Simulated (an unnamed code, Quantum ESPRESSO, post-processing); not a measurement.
# 2H-MoSTe, 1 layer in a field-effect set-up, part 4 of 8

Aim: where the induced charge goes and how the bands change when 2H-MoSTe, 1 layer is doped by a gate.

Quantum ESPRESSO 7.5; plane-wave DFT, PBE, GBRV ultrasoft pseudopotentials; geometry by the unnamed code with PAW datasets.

So far. Step 3 (Self-consistent run: neutral sheet, no gate): The run needed 21 iterations to bring the estimated error under 1e-07 Ry. Step 6 (Bands along a path: neutral sheet, no gate): Along this path the valence top lies at Γ and the conduction bottom at K.

## 7. Ground state: charge -0.0196 e against a gate

gate = .true. adds a charged plate at zgate that balances tot_charge; a barrier (block_1 to block_2, block_height) keeps the electrons off it, and dipfield leaves the far side free of field. Negative tot_charge adds electrons. The total energies that the log prints beside a gate are not used here.

g1.in

```
&control
  prefix = 'g1'
  outdir = './out'
  pseudo_dir = './pseudo'
  calculation = 'scf'
  tprnfor = .true.
  tefield = .true.
  dipfield = .true.
  gate = .true.
/
&system
  ibrav = 0
  nat = 3
  ntyp = 3
  ecutwfc = 40
  ecutrho = 200
  occupations = 'smearing'
  smearing = 'fd'
  degauss = 0.004
  edir = 3
  emaxpos = 0.215457
  eopreg = 0.01
  eamp = 0.0
  zgate = 0.227457
  block = .true.
  block_1 = 0.149023
  block_2 = 0.30589
  block_height = 2.0
  tot_charge = -0.0196
  nbnd = 19
/
&electrons
  conv_thr = 1e-07
  mixing_beta = 0.4
  electron_maxstep = 120
  mixing_mode = 'local-TF'
  startingpot = 'file'
/
ATOMIC_SPECIES
  Te  127.6000  te_pbe_v1.uspp.F.UPF
  Mo  95.9500  mo_pbe_v1.uspp.F.UPF
  S   32.0600  s_pbe_v1.4.uspp.F.UPF
CELL_PARAMETERS angstrom
  3.36715986500733 -0.00000000000000 0.00000000000000
  -1.68357993250367 2.91604598169973 -0.00000000000000
  0.00000000000000 -0.00000000000000 25.49935155430000
ATOMIC_POSITIONS crystal
  Te  0.333333333333 0.666666666667 0.434213421225
  Mo  0.000000000000 -0.000000000000 0.508879121820
  S   0.333333333333 0.666666666667 0.566600591655
K_POINTS automatic
  12 12 1 0 0 0
```

Command:

```sh
cp -r out/g0.save out/g1.save
OMP_NUM_THREADS=1 mpirun -n 4 pw.x -nk 4 -in g1.in > g1.out
```

The program printed:

```text
[banner, memory and clock lines left out]
Program PWSCF v.7.5 starts
[citation notice left out]

[...]
Message from routine setup:
[...]
bravais-lattice index     =            0
     lattice parameter (alat)  =       6.3630  a.u.
     unit-cell volume          =    1689.5998 (a.u.)^3
     number of atoms/cell      =            3
     number of atomic types    =            3
     number of electrons       =        26.02
     number of Kohn-Sham states=           19
     kinetic-energy cutoff     =      40.0000  Ry
     charge density cutoff     =     200.0000  Ry
     scf convergence threshold =      1.0E-07
     mixing beta               =       0.4000
     number of iterations used =            8  local-TF  mixing
     Exchange-correlation=  SLA  PW   PBX  PBC
                           (   1   4   3   4   0   0   0)

[...]
PseudoPot. # 1 for Te read from file:
     ./pseudo/te_pbe_v1.uspp.F.UPF
     Pseudo is Ultrasoft + core correction, Zval =  6.0
     Generated by new atomic code, or converted to UPF format
     Using radial grid of  891 points,  5 beta functions with:
                l(1) =   0
                l(2) =   0
                l(3) =   1
                l(4) =   1
                l(5) =   2
     Q(r) pseudized with  6 coefficients,  rinner =    1.800   1.800   1.800
                                                       1.800   1.800

     PseudoPot. # 2 for Mo read from file:
     ./pseudo/mo_pbe_v1.uspp.F.UPF
     Pseudo is Ultrasoft + core correction, Zval = 14.0
     Generated by new atomic code, or converted to UPF format
     Using radial grid of  889 points,  6 beta functions with:
                l(1) =   0
                l(2) =   0
                l(3) =   1
                l(4) =   1
                l(5) =   2
                l(6) =   2
     Q(r) pseudized with  6 coefficients,  rinner =    1.000   1.000   1.000
                                                       1.000   1.000

     PseudoPot. # 3 for S  read from file:
     ./pseudo/s_pbe_v1.4.uspp.F.UPF
     Pseudo is Ultrasoft + core correction, Zval =  6.0
     Generated by new atomic code, or converted to UPF format
     Using radial grid of  907 points,  6 beta functions with:
                l(1) =   0
                l(2) =   0
                l(3) =   1
                l(4) =   1
                l(5) =   2
                l(6) =   2
     Q(r) pseudized with  8 coefficients,  rinner =    1.300   1.300   1.300
                                                       1.300   1.300

     atomic species   valence    mass     pseudopotential
     Te                6.00   127.60000     Te( 1.00)
     Mo               14.00    95.95000     Mo( 1.00)
     S                 6.00    32.06000     S ( 1.00)

      6 Sym. Ops. (no inversion) found

                                    s                        frac. trans.

      isym =  1     identity

 cryst.   s( 1) = (     1          0          0      )
                  (     0          1          0      )
                  (     0          0          1      )

 cart.    s( 1) = (  1.0000000 -0.0000000  0.0000000 )
                  (  0.0000000  1.0000000  0.0000000 )
                  (  0.0000000  0.0000000  1.0000000 )

      isym =  2     120 deg rotation - cryst. axis [0,0,1]

 cryst.   s( 2) = (     0          1          0      )
                  (    -1         -1          0      )
                  (     0          0          1      )

 cart.    s( 2) = ( -0.5000000 -0.8660254  0.0000000 )
                  (  0.8660254 -0.5000000  0.0000000 )
                  (  0.0000000  0.0000000  1.0000000 )

      isym =  3     120 deg rotation - cryst. axis [0,0,-1]

 cryst.   s( 3) = (    -1         -1          0      )
                  (     1          0          0      )
                  (     0          0          1      )

 cart.    s( 3) = ( -0.5000000  0.8660254  0.0000000 )
                  ( -0.8660254 -0.5000000  0.0000000 )
                  (  0.0000000  0.0000000  1.0000000 )

      isym =  4     inv. 180 deg rotation - cart. axis [1,0,0]

 cryst.   s( 4) = (    -1          0          0      )
                  (     1          1          0      )
                  (     0          0          1      )

 cart.    s( 4) = ( -1.0000000 -0.0000000  0.0000000 )
                  (  0.0000000  1.0000000  0.0000000 )
                  (  0.0000000  0.0000000  1.0000000 )

      isym =  5     inv. 180 deg rotation - cryst. axis [0,1,0]

 cryst.   s( 5) = (     1          1          0      )
                  (     0         -1          0      )
                  (     0          0          1      )

 cart.    s( 5) = (  0.5000000  0.8660254  0.0000000 )
                  (  0.8660254 -0.5000000  0.0000000 )
                  (  0.0000000  0.0000000  1.0000000 )

      isym =  6     inv. 180 deg rotation - cryst. axis [1,1,0]

 cryst.   s( 6) = (     0         -1          0      )
                  (    -1          0          0      )
                  (     0          0          1      )

 cart.    s( 6) = (  0.5000000 -0.8660254  0.0000000 )
                  ( -0.8660254 -0.5000000  0.0000000 )
                  (  0.0000000  0.0000000  1.0000000 )

[...]
number of k points=    19  Fermi-Dirac smearing, width (Ry)=  0.0040
[...]
Dense  grid:    80803 G-vectors     FFT dimensions: (  30,  30, 225)

     Smooth grid:    57657 G-vectors     FFT dimensions: (  25,  25, 200)

[...]
negative rho (up, down):  6.121E-03 0.000E+00

[...]
Dipole               -0.2760 Ry au,         -0.7014 Debye
[...]
total energy              =    -191.51357544 Ry
     estimated scf accuracy    <       0.00011238 Ry

     iteration #  6     ecut=    40.00 Ry     beta= 0.40
[...]
[...]
------------------
[...]
negative rho (up, down):  5.167E-03 0.000E+00

[...]
Dipole               -0.2709 Ry au,         -0.6885 Debye
[...]
total energy              =    -191.51354728 Ry
     estimated scf accuracy    <       0.00005561 Ry

[...]
iteration # 12     ecut=    40.00 Ry     beta= 0.40
[...]
[...]
------------------
[...]
negative rho (up, down):  3.961E-03 0.000E+00

[...]
Dipole               -0.3091 Ry au,         -0.7857 Debye
[...]
total energy              =    -191.51351697 Ry
     estimated scf accuracy    <       0.00000217 Ry

     iteration # 13     ecut=    40.00 Ry     beta= 0.40
[...]
[...]
------------------
[...]
negative rho (up, down):  3.871E-03 0.000E+00

[...]
Dipole               -0.3089 Ry au,         -0.7851 Debye
[...]
total energy              =    -191.51351684 Ry
     estimated scf accuracy    <       0.00000082 Ry

     iteration # 14     ecut=    40.00 Ry     beta= 0.40
[...]
[...]
------------------
[...]
negative rho (up, down):  3.828E-03 0.000E+00

[...]
Dipole               -0.3090 Ry au,         -0.7854 Debye
[...]
total energy              =    -191.51351673 Ry
     estimated scf accuracy    <       0.00000047 Ry

     iteration # 15     ecut=    40.00 Ry     beta= 0.40
[...]
[...]
------------------
[...]
negative rho (up, down):  3.809E-03 0.000E+00

[...]
Dipole               -0.3097 Ry au,         -0.7873 Debye
[...]
End of self-consistent calculation

          k = 0.0000 0.0000 0.0000 (  7165 PWs)   bands (ev):

   -62.3968 -36.5404 -36.3831 -36.3831 -15.0109 -13.9655  -6.8536  -4.1180
    -4.1180  -3.9159  -2.3874  -2.3874  -1.3201   1.1221   1.1221   2.1023
     2.1023   3.3208   3.7537

     occupation numbers
     1.0000   1.0000   1.0000   1.0000   1.0000   1.0000   1.0000   1.0000
     1.0000   1.0000   1.0000   1.0000   1.0000   0.0000   0.0000   0.0000
     0.0000   0.0000   0.0000

          k = 0.0000 0.0962 0.0000 (  7261 PWs)   bands (ev):

   -62.3956 -36.5376 -36.3972 -36.3864 -14.9172 -13.9039  -6.7480  -4.4285
    -4.0767  -3.7888  -2.5430  -2.4749  -1.3554   0.9868   1.1770   1.4945
     1.9731   3.5339   3.8784

     occupation numbers
     1.0000   1.0000   1.0000   1.0000   1.0000   1.0000   1.0000   1.0000
     1.0000   1.0000   1.0000   1.0000   1.0000   0.0000   0.0000   0.0000
     0.0000   0.0000   0.0000

[...]
the Fermi energy is    -0.4054 ev

!    total energy              =    -191.51351673 Ry
     estimated scf accuracy    <       0.00000008 Ry
     smearing contrib. (-TS)   =      -0.00033422 Ry
     internal energy E=F+TS    =    -191.51318251 Ry

     The total energy is F=E-TS. E is the sum of the following terms:
     one-electron contribution =   -1376.76835404 Ry
     hartree contribution      =     688.66321619 Ry
     xc contribution           =     -42.29412459 Ry
     ewald contribution        =     540.63081510 Ry
     electric field correction =       0.00071351 Ry
     gate field correction     =      -1.74544869 Ry

     convergence has been achieved in  15 iterations

     negative rho (up, down):  3.809E-03 0.000E+00

     Forces acting on atoms (cartesian axes, Ry/au):

     atom    1 type  1   force =     0.00000000   -0.00000000   -0.00528631
     atom    2 type  2   force =     0.00000000    0.00000000    0.00638008
     atom    3 type  3   force =     0.00000000    0.00000000   -0.00109377
     The non-local contrib.  to forces
     atom    1 type  1   force =     0.00000000    0.00000000   -0.06149446
     atom    2 type  2   force =     0.00000000   -0.00000000   -0.04381416
     atom    3 type  3   force =     0.00000000    0.00000000   -0.30336791
     The ionic contribution  to forces
     atom    1 type  1   force =     0.00000000   -0.00000000  -33.77663032
     atom    2 type  2   force =    -0.00000000    0.00000000    0.83809162
     atom    3 type  3   force =     0.00000000   -0.00000000   32.93853870
     The local contribution  to forces
     atom    1 type  1   force =     0.00000000   -0.00000000   33.80179757
     atom    2 type  2   force =    -0.00000000   -0.00000000   -0.89415503
     atom    3 type  3   force =     0.00000000   -0.00000000  -32.69261831
     The core correction contribution to forces
     atom    1 type  1   force =    -0.00000000    0.00000000   -0.02099322
     atom    2 type  2   force =     0.00000000   -0.00000000   -0.00085554
     atom    3 type  3   force =    -0.00000000    0.00000000    0.01604857
     The Hubbard contrib.    to forces
     atom    1 type  1   force =     0.00000000    0.00000000    0.00000000
     atom    2 type  2   force =     0.00000000    0.00000000    0.00000000
     atom    3 type  3   force =     0.00000000    0.00000000    0.00000000
     The SCF correction term to forces
     atom    1 type  1   force =     0.00000000   -0.00000000    0.00004049
     atom    2 type  2   force =    -0.00000002    0.00000001   -0.00001097
     atom    3 type  3   force =    -0.00000000   -0.00000000   -0.00052913

     Gate contribution to forces:
     atom    1 type  1   force =     0.00000000    0.00000000    0.02471837
     atom    2 type  2   force =     0.00000000    0.00000000    0.04299068
     atom    3 type  3   force =     0.00000000    0.00000000    0.01355906

     Total force =     0.008357     Total SCF correction =     0.000531

[...]
```

This step gave:

| Item | Value |
| --- | --- |
| Fermi energy | -0.4054 eV |

The run needed 15 iterations to bring the estimated error under 1e-07 Ry.

## 8. Density by pp.x

g1.rho.in

```
&inputpp
  prefix = 'g1'
  outdir = './out'
  filplot = 'g1.rho.dat'
  plot_num = 0
/
```

Command:

```sh
OMP_NUM_THREADS=1 mpirun -n 4 pp.x -in g1.rho.in > g1.rho.out
```

Read from the output:

```
electrons by integration : 26.02 e
```

The density integrates to 26.020 electrons, as the 26.02 of the input ask.

## 9. Electrostatic potential

The potential should show the barrier, the kink at the plate, the step of the dipole correction and a flat far side.

g1.pot.in

```
&inputpp
  prefix = 'g1'
  outdir = './out'
  filplot = 'g1.pot.dat'
  plot_num = 11
/
```

Command:

```sh
OMP_NUM_THREADS=1 mpirun -n 4 pp.x -in g1.pot.in > g1.pot.out
```

The program printed:

```text
[banner, memory and clock lines left out]
Program POST-PROC v.7.5 starts
[citation notice left out]

[...]
./out/g1.save/

[...]
negative rho (up, down):  3.809E-03 0.000E+00

     Adding external electric field

     Computed dipole along edir(3) :
        Dipole               -0.3097 Ry au,         -0.7873 Debye
        Dipole field         -0.0023 Ry au,

        Potential amp.        0.2198 Ry
        Total length         47.7049 bohr

     Calling punch_plot, plot_num =  11

     Adding external electric field

     Computed dipole along edir(3) :
        Dipole               -0.3097 Ry au,         -0.7873 Debye
        Dipole field         -0.0023 Ry au,

        Potential amp.        0.2198 Ry
        Total length         47.7049 bohr

     Writing data to file  g1.pot.dat
     Message from routine chdens:
     namelist plot not found or invalid, exiting
```

Electrostatic potential energy of an electron, with the sawtooth; zero at the Fermi level. Potential energy, planar mean against z:

```
z (Å)  potential energy, planar mean (eV)
    0                                4.93
    1                                4.93
    2                                4.93
    3                                4.93
    4                                25.5
    5                                32.1
    6                                29.2
    7                                29.6
    8                                2.70
    9                                2.87
   10                              -0.196
   11                                21.9
   12                               -4.18
   13                               -24.7
   14                               -8.69
   15                               -2.98
   16                                4.57
   17                                4.91
   18                                4.93
   19                                4.93
   20                                4.93
   21                                4.93
   22                                4.93
   23                                4.93
   24                                4.93
   25                                4.93
```

## 10. Induced charge

The planar mean oscillates, so the rows of the table below give means over windows of 1 Å about each position, cut where the curve ends. Its maxima inside the range that stand out by 2 % of the span (Å: e/Å³): 9.9: 0.00154, 12.9: 4.7e-4, 13.7: 5.6e-5. Its minima: 7.7: -1.3e-4, 12.4: -2.6e-4, 13.4: -1.2e-4, 14.7: -2.7e-5.

Planar mean against z; means over each step:

z (Å), planar mean (e/Å³) and a bar from the least value:
```
        4    0.00000 ##
        5    0.00000 ##
        6    0.00000 ##
        7   -0.00004 #
        8   -0.00007 #
        9    0.00057 ###############
       10    0.00126 ##############################
       11    0.00029 ########
       12   -0.00009 
       13    0.00008 ####
       14    0.00002 ##
       15   -0.00001 ##
       16    0.00001 ##
       17    0.00000 ##
       18    0.00000 ##
```

The running integral, electrons below z by z:

z (Å), running integral, electrons below z (e/Å²) and a bar from the least value:
```
      5.0    0.00000 ##
      5.5    0.00000 ##
      6.0    0.00000 ##
      6.5    0.00000 ##
      7.0   -0.00002 #
      7.5   -0.00005 #
      8.0   -0.00011 
      8.5   -0.00011 
      9.0    0.00005 ##
      9.5    0.00052 #########
     10.0    0.00126 ###################
     10.5    0.00174 ##########################
     11.0    0.00192 #############################
     11.5    0.00201 ##############################
     12.0    0.00202 ##############################
     12.5    0.00189 ############################
     13.0    0.00197 #############################
     13.5    0.00199 ##############################
     14.0    0.00201 ##############################
     14.5    0.00200 ##############################
     15.0    0.00199 ##############################
     15.5    0.00199 ##############################
     16.0    0.00199 ##############################
     16.5    0.00199 ##############################
     17.0    0.00200 ##############################
     17.5    0.00200 ##############################
     18.0    0.00200 ##############################
     18.5    0.00200 ##############################
     19.0    0.00200 ##############################
     19.5    0.00200 ##############################
     20.0    0.00200 ##############################
     20.5    0.00200 ##############################
     21.0    0.00200 ##############################
     21.5    0.00200 ##############################
     22.0    0.00200 ##############################
     22.5    0.00200 ##############################
     23.0    0.00200 ##############################
     23.5    0.00200 ##############################
     24.0    0.00200 ##############################
     24.5    0.00200 ##############################
     25.0    0.00200 ##############################
```

(Continued in part 5 of 8.)

[Logs are printed without paths, hosts, clocks, repeated set-up lines and the standing remarks that a program may print on its own settings, such as how far it seeks lower states.]

[Hosts, paths, dates, database ids (printed as entryN), source tags and the programs' standing remarks are cut or masked in the printed files.]

[Maps of the electrostatic potential energy from the unnamed code leave out the sawtooth potential of an applied field or a dipole correction, so their vacuum need not be flat; planar profiles and work functions include it.]
